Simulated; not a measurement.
# Fe(100) / 3 layers MgO / Al(100) under bias

How does Fe(100) / 3 layers MgO / Al(100) conduct as the bias rises, and where does the voltage fall?

Calculated with an electronic-structure code; plane-wave DFT, PBE+D3(BJ), PAW files, collinear spin; relaxation of a short slab with its lowest layers held; PAW set soft_1, in the first sound run; inputs show where later runs differ.

## (1) The starting structure

The cell holds 14 atoms: 4 Fe, 3 O, 3 Mg and 4 Al. Cell: a = 2.866 Å, b = 2.866 Å, c = 34.163 Å, α = 90.0°, β = 90.0°, γ = 90.0°. It derives from MgO and Al and Fe. Vacuum lies along c.

## (2) Relaxation of a short slab

The distances at the junction aren't known in advance. A short slab of four layers a side finds them cheaply; its lowest layers are held. D3(BJ) dispersion is added in case the barrier binds weakly; it also acts between the metal's atoms, where it tends to overbind.

Contents of input.yaml:

```yaml
crystal:
  lattice:
    - [2.8665, 0.0, 0.0]
    - [0.0, 2.8665, 0.0]
    - [0.0, 0.0, 34.1628553319]
  atoms:
    - { symbol: Fe, position: [0.5, 0.5, 0.1756293478], spin: 3.0 }
    - { symbol: Fe, position: [0.0, 0.0, 0.2175828082], spin: 3.0 }
    - { symbol: Fe, position: [0.5, 0.5, 0.2595362687], spin: 3.0 }
    - { symbol: Fe, position: [0.0, 0.0, 0.3014897291], spin: 3.0 }
    - { symbol: O, position: [0.0, 0.0, 0.3635814627] }
    - { symbol: Mg, position: [0.5, 0.5, 0.3635814627] }
    - { symbol: O, position: [0.5, 0.5, 0.4276324197] }
    - { symbol: Mg, position: [0.0, 0.0, 0.4276324197] }
    - { symbol: O, position: [0.0, 0.0, 0.4916833768] }
    - { symbol: Mg, position: [0.5, 0.5, 0.4916833768] }
    - { symbol: Al, position: [0.0, 0.0, 0.5593350264] }
    - { symbol: Al, position: [0.5, 0.5, 0.6184086771] }
    - { symbol: Al, position: [0.0, 0.0, 0.6774823277] }
    - { symbol: Al, position: [0.5, 0.5, 0.7365559783] }
magnetization:
  spin_polarized: true
kpoints:
  mp_grid: { grid: [9, 9, 1] }
hamiltonian:
  xc: pbe
  dispersion: d3bj
  pseudopotentials: { kind: paw, paw: { folder: soft_1 } }
scf:
  occupations: { method: fermi_dirac, width: 0.1 }
relax:
  f_tol: 0.03
  max_steps: 80
  constraints: [{ sites: [0, 1] }]
output:
  write_potential: true
  write_density: true
  volumetric_format: npy
```

Launch:

```sh
> dft run input.yaml --threads 4 --pin off --max-ram 15360MiB --backend cpu --events-out ev --progress --plain --runs-dir out
```

Numbers of over 12 decimals in the logs are rounded to 6 here.

Output:

```text
Engine: dft, aarch64-unknown-linux-gnu
Pseudopotentials: kind: paw
Pseudopotential: Fe, paw, valence charge 16, recommended cutoff 420 eV (normal), soft_1/Fe.paw
Pseudopotential: O, paw, valence charge 6, recommended cutoff 420 eV (normal), soft_1/O.paw
Pseudopotential: Mg, paw, valence charge 10, recommended cutoff 420 eV (normal), soft_1/Mg.paw
Pseudopotential: Al, paw, valence charge 3, recommended cutoff 420 eV (normal), soft_1/Al.paw
Functional definition: PBE
  parameter kappa = 0.804
  parameter beta = 0.066725
  exchange = pbe_x(kappa = kappa, mu = beta*pi^2/3)
  correlation = pbe_c(beta = beta)
Crystal: 14 atoms, lattice volume = 280.710 Å³
Basis set: ecut = 420 eV, 5487 PW (Γ), exchange–correlation on 40×40×480 points (8 copies of the dense FFT grid, shifted against one another)
Bands: 82, of which v1, the nominal top of the filled ones, is band 62 counted from 1 (61 counted from 0)
Symmetry: 8 space group operations
Space group: P4mm (ITA 99), of the structure as read, at distance tolerance 6.5e-5 Å
Magnetic group: BNS 99.163 (UNI 823), of the structure as read, at distance tolerance 6.5e-5 Å
k-points: 15 of 81
Non-local potential: Fe, projectors of the file, l = 0: 3, l = 1: 2, l = 2: 3, l = 3: 1
Non-local potential: O, projectors of the file, l = 0: 2, l = 1: 2, l = 2: 1
Non-local potential: Mg, projectors of the file, l = 0: 3, l = 1: 2, l = 2: 1
Non-local potential: Al, projectors of the file, l = 0: 2, l = 1: 2, l = 2: 1
PAW form: soft (Blöchl's): semilocal exchange-correlation on the pseudo side does not see the compensation charge
PAW one-centre angular grid: Fe, 590 points (default); XC on 64 Gauss nodes
PAW one-centre angular grid: O, 110 points (default); XC on 64 Gauss nodes
PAW one-centre angular grid: Mg, 110 points (default); XC on 64 Gauss nodes
PAW one-centre angular grid: Al, 110 points (default); XC on 64 Gauss nodes
Initial density: superposition of atomic densities (neutral atoms: chi_scale 0, normalization atom)
Starting moments: Σ|m| = 12 μB on 4 of 14 sites
Initial wavefunctions: pseudopotential atomic-orbital guess
Functional: x = pbe(κ = 0.804, μ = 0.219515), c = pbe(β = 0.066725)
SCF iter   1: F=—  HF=-27557.791171 eV  |F-HF|=—  |Δ(HF+E_count)|=         —  Δρ=4.41e-2 (↑4.02e-2 ↓4.41e-2)  dr2=4.36e1  dr2_m=3.80e-1  M=11.301 μB ∫|m|=11.442 μB  β_m=0.30  ethr=3.10e-3  ⟨swp⟩=10.1  Hψ=11887  notcnv=0  defer=50
Mixer restart at iter 1: flushing history
preconditioner: auto → LDOS  [metal: Δε(μ)=0.006 eV  Ē_g=7.782 eV  σ=0.100 eV  W_gap=0.02  n_scr=68 (ndim 8)  ℏωp=17.5 eV  f_vac=0.338  D(μ)=7.91/eV (n_scr^D=44)]
spin=Collinear: LDOS preconditioning applied to the charge; magnetization (m = ρ↑ − ρ↓) channel mixes plain (no charge-response kernel on spin).
SCF iter   2: F=—  HF=-27553.212527 eV  |F-HF|=—  |Δ(HF+E_count)|=    4.58e0  Δρ=1.98e-2 (↑1.66e-2 ↓1.98e-2)  dr2=7.34e0  dr2_m=2.31e-1  M=11.319 μB ∫|m|=11.544 μB  β_m=0.38  ethr=3.10e-3  ⟨swp⟩=3.0  Hψ=4564  notcnv=0  defer=132
SCF iter   3: F=—  HF=-27553.830657 eV  |F-HF|=—  |Δ(HF+E_count)|=   6.18e-1  Δρ=1.00e-2 (↑6.86e-3 ↓1.00e-2)  dr2=3.26e0  dr2_m=6.39e-2  M=11.214 μB ∫|m|=11.548 μB  β_m=0.47  ethr=3.10e-3  ⟨swp⟩=2.5  Hψ=4219  notcnv=0  defer=140
SCF iter   4: F=—  HF=-27554.124866 eV  |F-HF|=—  |Δ(HF+E_count)|=   2.94e-1  Δρ=5.43e-3 (↑4.53e-3 ↓5.43e-3)  dr2=2.21e0  dr2_m=2.21e-2  M=11.101 μB ∫|m|=11.500 μB  β_m=0.65  ethr=2.63e-3  ⟨swp⟩=1.8  Hψ=2744  notcnv=0  defer=139
SCF iter   5: F=—  HF=-27554.389406 eV  |F-HF|=—  |Δ(HF+E_count)|=   2.65e-1  Δρ=5.39e-3 (↑5.39e-3 ↓2.58e-3)  dr2=1.87e-1  dr2_m=1.19e-2  M=10.799 μB ∫|m|=11.320 μB  β_m=0.53  ethr=1.78e-3  ⟨swp⟩=2.3  Hψ=3336  notcnv=0  defer=143
SCF iter   6: F=—  HF=-27554.353575 eV  |F-HF|=—  |Δ(HF+E_count)|=         —  Δρ=2.86e-3 (↑1.96e-3 ↓2.86e-3)  dr2=1.23e-1  dr2_m=1.40e-2  M=10.707 μB ∫|m|=11.232 μB  β_m=0.53  ethr=1.51e-4  ⟨swp⟩=2.2  Hψ=3989  notcnv=0  defer=154
SCF iter   7: F=—  HF=-27554.351410 eV  |F-HF|=—  |Δ(HF+E_count)|=   2.17e-3  Δρ=1.33e-3 (↑1.21e-3 ↓1.33e-3)  dr2=1.14e-2  dr2_m=3.90e-3  M=10.722 μB ∫|m|=11.243 μB  β_m=0.76  ethr=9.89e-5  ⟨swp⟩=1.1  Hψ=2483  notcnv=0  defer=155
SCF iter   8: F=—  HF=-27554.353005 eV  |F-HF|=—  |Δ(HF+E_count)|=   1.60e-3  Δρ=7.70e-4 (↑6.48e-4 ↓7.70e-4)  dr2=4.24e-3  dr2_m=4.22e-5  M=10.722 μB ∫|m|=11.244 μB  β_m=0.61  ethr=9.18e-6  ⟨swp⟩=2.1  Hψ=3489  notcnv=0  defer=156
SCF iter   9: F=—  HF=-27554.351967 eV  |F-HF|=—  |Δ(HF+E_count)|=   1.04e-3  Δρ=1.39e-4 (↑1.39e-4 ↓1.33e-4)  dr2=2.83e-4  dr2_m=2.60e-5  M=10.716 μB ∫|m|=11.239 μB  β_m=0.69  ethr=3.42e-6  ⟨swp⟩=2.4  Hψ=3511  notcnv=0  defer=156
SCF iter  10: F=—  HF=-27554.351975 eV  |F-HF|=—  |Δ(HF+E_count)|=   7.96e-6  Δρ=7.45e-5 (↑5.15e-5 ↓7.45e-5)  dr2=1.36e-4  dr2_m=3.38e-6  M=10.716 μB ∫|m|=11.238 μB  β_m=0.65  ethr=2.28e-7  ⟨swp⟩=2.6  Hψ=3649  notcnv=0  defer=156
SCF iter  11: F=—  HF=-27554.351973 eV  |F-HF|=—  |Δ(HF+E_count)|=   2.32e-6  Δρ=6.25e-5 (↑2.89e-5 ↓6.25e-5)  dr2=5.21e-5  dr2_m=1.28e-6  M=10.715 μB ∫|m|=11.236 μB  β_m=0.73  ethr=1.10e-7  ⟨swp⟩=1.3  Hψ=2580  notcnv=0  defer=156
SCF iter  12: F=-27554.351966 eV  HF=-27554.351973 eV  |F-HF|=6.77e-6  |Δ(HF+E_count)|=   4.75e-7  Δρ=1.59e-5 (↑1.25e-5 ↓1.59e-5)  dr2=7.01e-6  dr2_m=8.41e-8  M=10.716 μB ∫|m|=11.237 μB  ethr=1.81e-8  ⟨swp⟩=12.0  Hψ=21368  notcnv=0
WARN: dispersion: an atom stands within reach of a switch of its C6 between two reference coordination numbers of its element: through that C6 alone, e_disp changes by 0.025 eV or more while the distances to its neighbours run over a stretch of 0.05 Å that contains this geometry (sites counted from 0 in the run's list of atoms or, in a supercell that it derives, in that cell's: here a list of 14) — site 0 (Fe): coordination number 5.413 (about 4.92 to 5.90 with every neighbour 0.05 Å farther or nearer), switch near 5.393 between the references 9.138 (weight 0.77) and 1.648 (weight 0.23), e_disp changing by some 0.15 eV. [rest of the remark cut]
SCF 1 converged in 12 iterations: F = -27554.351966 eV  dr2 = 7.01e-6
  greatest PAW one-centre occupation: 1.001 electrons in one spin orbital (limit 2), on the Fe atom at site 3 (counted from 0), in its partial waves of l = 1
relax step   1: F+E_penalty+E_count = -27554.35196649 eV  Δ(F+E_penalty+E_count) = +0.000e0 eV  max|allowed force component| = 2.481e0 eV/Å  Δτ_max = 0.0000 Å  (12 SCF iters, dr2 threshold 2.25e-5 eV, accepted)
Initial density: handed on by an earlier stage of this run
Starting moments: Σ|m| = 12 μB on 4 of 14 sites; this step starts from the density that it was given
[...]
relax step  12: F+E_penalty+E_count = -27554.57409780 eV  Δ(F+E_penalty+E_count) = -7.309e-5 eV  max|allowed force component| = 4.108e-2 eV/Å  Δτ_max = 0.0102 Å  (10 SCF iters, accepted)
SCF iter   1: F=—  HF=-27554.574238 eV  |F-HF|=—  |Δ(HF+E_count)|=         —  Δρ=1.43e-4 (↑1.40e-4 ↓1.43e-4)  dr2=4.22e-4  dr2_m=2.76e-5  M=10.688 μB ∫|m|=11.209 μB  β_m=0.65  ethr=2.20e-6  ⟨swp⟩=2.3  Hψ=4550  notcnv=0  defer=168
preconditioner: auto → LDOS  [metal: Δε(μ)=0.049 eV  Ē_g=8.060 eV  σ=0.100 eV  W_gap=0.12  n_scr=20 (ndim 8)  ℏωp=18.3 eV  f_vac=0.327  D(μ)=7.62/eV (n_scr^D=36)]
spin=Collinear: LDOS preconditioning applied to the charge; magnetization (m = ρ↑ − ρ↓) channel mixes plain (no charge-response kernel on spin).
SCF iter   2: F=—  HF=-27554.574127 eV  |F-HF|=—  |Δ(HF+E_count)|=   1.10e-4  Δρ=5.92e-5 (↑5.64e-5 ↓5.92e-5)  dr2=1.55e-4  dr2_m=2.76e-6  M=10.686 μB ∫|m|=11.207 μB  β_m=0.46  ethr=3.41e-7  ⟨swp⟩=2.0  Hψ=3564  notcnv=0  defer=168
SCF iter   3: F=—  HF=-27554.574127 eV  |F-HF|=—  |Δ(HF+E_count)|=   2.71e-7  Δρ=5.68e-5 (↑5.68e-5 ↓3.60e-5)  dr2=4.02e-5  dr2_m=3.60e-6  M=10.688 μB ∫|m|=11.209 μB  β_m=0.48  ethr=1.25e-7  ⟨swp⟩=2.0  Hψ=3061  notcnv=0  defer=168
SCF iter   4: F=—  HF=-27554.574127 eV  |F-HF|=—  |Δ(HF+E_count)|=   1.57e-7  Δρ=1.88e-5 (↑1.39e-5 ↓1.88e-5)  dr2=1.49e-5  dr2_m=2.96e-7  M=10.687 μB ∫|m|=11.208 μB  β_m=0.47  ethr=3.24e-8  ⟨swp⟩=2.0  Hψ=3229  notcnv=0  defer=168
SCF iter   5: F=—  HF=-27554.574128 eV  |F-HF|=—  |Δ(HF+E_count)|=   4.15e-7  Δρ=7.89e-6 (↑7.89e-6 ↓6.06e-6)  dr2=4.91e-7  dr2_m=1.04e-7  M=10.687 μB ∫|m|=11.209 μB  β_m=0.51  ethr=1.20e-8  ⟨swp⟩=2.0  Hψ=3079  notcnv=0  defer=168
SCF iter   6: F=—  HF=-27554.574128 eV  |F-HF|=—  |Δ(HF+E_count)|=   5.36e-8  Δρ=5.28e-6 (↑5.28e-6 ↓3.51e-6)  dr2=5.35e-8  dr2_m=4.46e-8  M=10.688 μB ∫|m|=11.209 μB  β_m=0.69  ethr=3.96e-10  ⟨swp⟩=2.0  Hψ=3438  notcnv=0  defer=168
SCF iter   7: F=—  HF=-27554.574128 eV  |F-HF|=—  |Δ(HF+E_count)|=   3.12e-8  Δρ=4.24e-6 (↑3.35e-6 ↓4.24e-6)  dr2=2.47e-7  dr2_m=3.46e-9  M=10.688 μB ∫|m|=11.209 μB  β_m=0.58  ethr=4.31e-11  ⟨swp⟩=2.3  Hψ=4244  notcnv=0  defer=168
SCF iter   8: F=-27554.574128 eV  HF=-27554.574128 eV  |F-HF|=5.43e-8  |Δ(HF+E_count)|=   1.26e-8  Δρ=1.15e-6 (↑1.15e-6 ↓8.07e-7)  dr2=5.50e-8  dr2_m=2.70e-10  M=10.688 μB ∫|m|=11.209 μB  ethr=4.31e-11  ⟨swp⟩=7.6  Hψ=15501  notcnv=0
WARN: dispersion: an atom stands within reach of a switch of its C6 between two reference coordination numbers of its element: through that C6 alone, e_disp changes by 0.025 eV or more while the distances to its neighbours run over a stretch of 0.05 Å that contains this geometry (sites counted from 0 in the run's list of atoms or, in a supercell that it derives, in that cell's: here a list of 14) — site 0 (Fe): coordination number 5.338 (about 4.86 to 5.82 with every neighbour 0.05 Å farther or nearer), switch near 5.393 between the references 1.648 (weight 0.96) and 9.138 (weight 0.04), e_disp changing by some 0.15 eV. [rest of the remark cut]
SCF 13 converged in 8 iterations: F = -27554.574128 eV  dr2 = 5.50e-8
relax step  13: F+E_penalty+E_count = -27554.57412773 eV  Δ(F+E_penalty+E_count) = -2.993e-5 eV  max|allowed force component| = 2.008e-2 eV/Å  Δτ_max = 0.0056 Å  (8 SCF iters, accepted)
NSCF: frozen V_eff on 15 k-points
the band table was solved once a step of the walk had ended and its energy, with any forces and stress, was formed, with the checks that follow a solve (13509 applications of the Hamiltonian). They found nothing against the state; the energy, forces and stress were not computed again (output.eigenvalues in the input reference)
WARN: The output density's exchange-correlation potential varies sharply where the density is thin. Do not read a vacuum level from v_tot or v_xc, or from such a field of the output density. On a cell that repeats whose density bears no net charge and no dipole along the vacuum's axis use v_es (v_loc + v_h of the components); under efield.dipole_correction with no amplitude use v_es + v_field, which holds any externa [...]
SCF converged after 8 iterations
Magnetization: 10.6876 μB (67.3438 up, 56.6562 down)
Absolute magnetization: 11.2091 μB (∫|ρ↑−ρ↓|, with the PAW one-centre terms)
Spin contamination: 0.3301 ħ² per cell (⟨S²⟩ above its minimum at these occupations)
Per-site moments (μB) at R_I (Å): [(2.963197, 1.024016), (2.496401, 1.024016), (2.470988, 0.996262), (2.559567, 0.844531), (0.035327, 0.836498), (-0.00309215, 0.836498), (0.000893542, 0.837833), (0.000458372, 0.837833), (-0.000114454, 0.839028), (7.156637048253443e-6, 0.839028), (-2.0726285529264123e-5, 1.182431), (-1.4158512037320712e-5, 1.182431), (-1.2080927659178765e-5, 1.182431), (-1.2731464227954593e-5, 1.182431)]
Free energy (F): -27554.574128 eV
Harris-Foulkes:  -27554.574128 eV  (|F-HF|=5.43e-8)
Internal energy: -27554.329582 eV  (E = F + TS)
E sigma→0 (E₀):  -27554.451855 eV
Entropy (-TS):   -0.244545 eV (-17.468 meV/atom)
Fermi energy:    5.510107 eV
--- Per-component energies (eV) ---
  E_band       = -2805.675325
  E_kinetic    = 2131.054497
  E_local      = -296822.050016  (includes V_loc(G=0)·N_el)
  E_nonlocal   = 1949.374265
  E_hartree    = 146289.009143
  E_xc         = -887.632725
  E_vxc        = -1061.720044  (∫ρ·V_xc dr)
  E_paw        = -8800.716613  (= ΣΔE_a)
  E_vpaw       = -1580.278156  (= ΣTr[D̂ρ^β])
  E_aug_tail   = -0.001974  (compensation charges beyond the density's cutoff)
  E_ewald      = 128590.620807
  E_disp       = -3.986966  (pairwise vdW)
  E_smearing   = -0.244545  (= −TS)
  E_closure    = -0.000000  (closes the sum)
  Σ components = -27554.574128   (vs F -27554.574128, Δ=0.00e0)
--- Forces (eV/Å), atoms counted from 1 ---
  atom   1  Fe     0.00000000     0.00000000    -0.44946414
  atom   2  Fe     0.00000000     0.00000000     0.47697008
  atom   3  Fe     0.00000000     0.00000000    -0.02008036
  atom   4  Fe     0.00000000     0.00000000    -0.00613907
  atom   5  O      0.00000000     0.00000000     0.00260683
  atom   6  Mg    -0.00000000     0.00000000    -0.01412927
  atom   7  O      0.00000000     0.00000000     0.00059702
  atom   8  Mg     0.00000000     0.00000000     0.00769282
  atom   9  O      0.00000000     0.00000000     0.00049027
  atom  10  Mg     0.00000000     0.00000000     0.00085889
  atom  11  Al     0.00000000     0.00000000     0.00125928
  atom  12  Al     0.00000000     0.00000000     0.00026843
  atom  13  Al    -0.00000000     0.00000000    -0.00001734
  atom  14  Al     0.00000000     0.00000000    -0.00089857
  max |Σ_I F_I| component: 1.49e-5 eV/Å
--- Band table (eV; the first three rows and the last of 30) ---
  k-point 0 ↑: bands = [... 58 lower, 3.6673, 3.7838, 3.7838, 3.9324, 4.4957, 4.5580, 4.8552, 4.8552, ... 16 higher]
  k-point 1 ↑: bands = [... 58 lower, 3.8454, 3.8617, 4.0039, 4.0452, 4.3465, 4.4814, 4.7423, 5.0044, ... 16 higher]
  k-point 2 ↑: bands = [... 58 lower, 3.9263, 4.0626, 4.2013, 4.2910, 4.2930, 4.3881, 4.6085, 5.0509, ... 16 higher]
  k-point 14 ↓: bands = [... 58 lower, 6.3203, 6.3899, 6.4680, 6.8042, 6.8793, 7.0947, 7.1392, 7.3512, ... 16 higher]
--- Relaxed structure (13 steps of the walk, 12 accepted, 0 SCFs on fresh bases) ---
  F+E_penalty+E_count = -27554.57412773 eV   max|allowed force component| = 2.008e-2 eV/Å
  atoms:
    - { symbol: Fe, position: [0.5, 0.5, 0.1756293478] }
    - { symbol: Fe, position: [0.0, 0.0, 0.2175828082] }
    - { symbol: Fe, position: [0.5, 0.5, 0.261350] }
    - { symbol: Fe, position: [0, 0.0, 0.299792] }
    - { symbol: O, position: [0, 0.0, 0.359721] }
    - { symbol: Mg, position: [0.5, 0.5, 0.361540] }
    - { symbol: O, position: [0.5, 0.5, 0.422676] }
    - { symbol: Mg, position: [0, 0.0, 0.426493] }
    - { symbol: O, position: [0, 0.0, 0.487225] }
    - { symbol: Mg, position: [0.5, 0.5, 0.492190] }
    - { symbol: Al, position: [0, 0.0, 0.571298] }
    - { symbol: Al, position: [0.5, 0.5, 0.631458] }
    - { symbol: Al, position: [0, 0.0, 0.692616] }
    - { symbol: Al, position: [0.5, 0.5, 0.752841] }
```

Wall time 4.7 min (4 threads of Arm Neoverse V1, shared host); peak memory 1.1 GiB; 19 min of CPU time.

Relaxation path:

```csv
step,energy less that of the first step (eV),largest force component (eV/Å)
1,0.0000,2.4809
2,-0.0985,0.4763
3,-0.1498,0.3448
4,-0.0724,1.1476
5,-0.1883,0.1839
6,-0.2032,0.1511
7,-0.2138,0.2481
8,-0.2184,0.0412
9,-0.2195,0.1255
10,-0.2215,0.0572
11,-0.2221,0.0380
12,-0.2221,0.0411
13,-0.2222,0.0201
```

Relaxation step 4 was tried and not accepted.

Forces are held to the 8 operations that the run works with; a distortion that breaks them can't arise in this run.

The atoms that moved most (Å):

```csv
atom,dx,dy,dz,length
Al14,0.000,0.000,0.556,0.556
Al13,0.000,0.000,0.517,0.517
Al12,0.000,0.000,0.446,0.446
Al11,0.000,0.000,0.409,0.409
O7,0.000,0.000,-0.169,0.169
O9,0.000,0.000,-0.152,0.152
O5,0.000,0.000,-0.132,0.132
Mg6,0.000,0.000,-0.070,0.070
```

This step gave:

* free energy: -27554.5741 eV
* energy at zero smearing: -27554.4519 eV
* Fermi energy: 5.510 eV
* magnetization: 10.69 μB
* absolute magnetization: 11.21 μB

The largest force component on a free atom ends at 0.020 eV/Å, under the tolerance of 0.03, after 13 steps.

[end of part 1 of 2]

[Logs are printed without paths, hosts, clocks, repeated set-up lines and the standing remarks that a program may print on its own settings, such as how far it seeks lower states.]

[Hosts, paths, dates, database ids (printed as entryN), source tags and the programs' standing remarks are cut or masked in the printed files.]
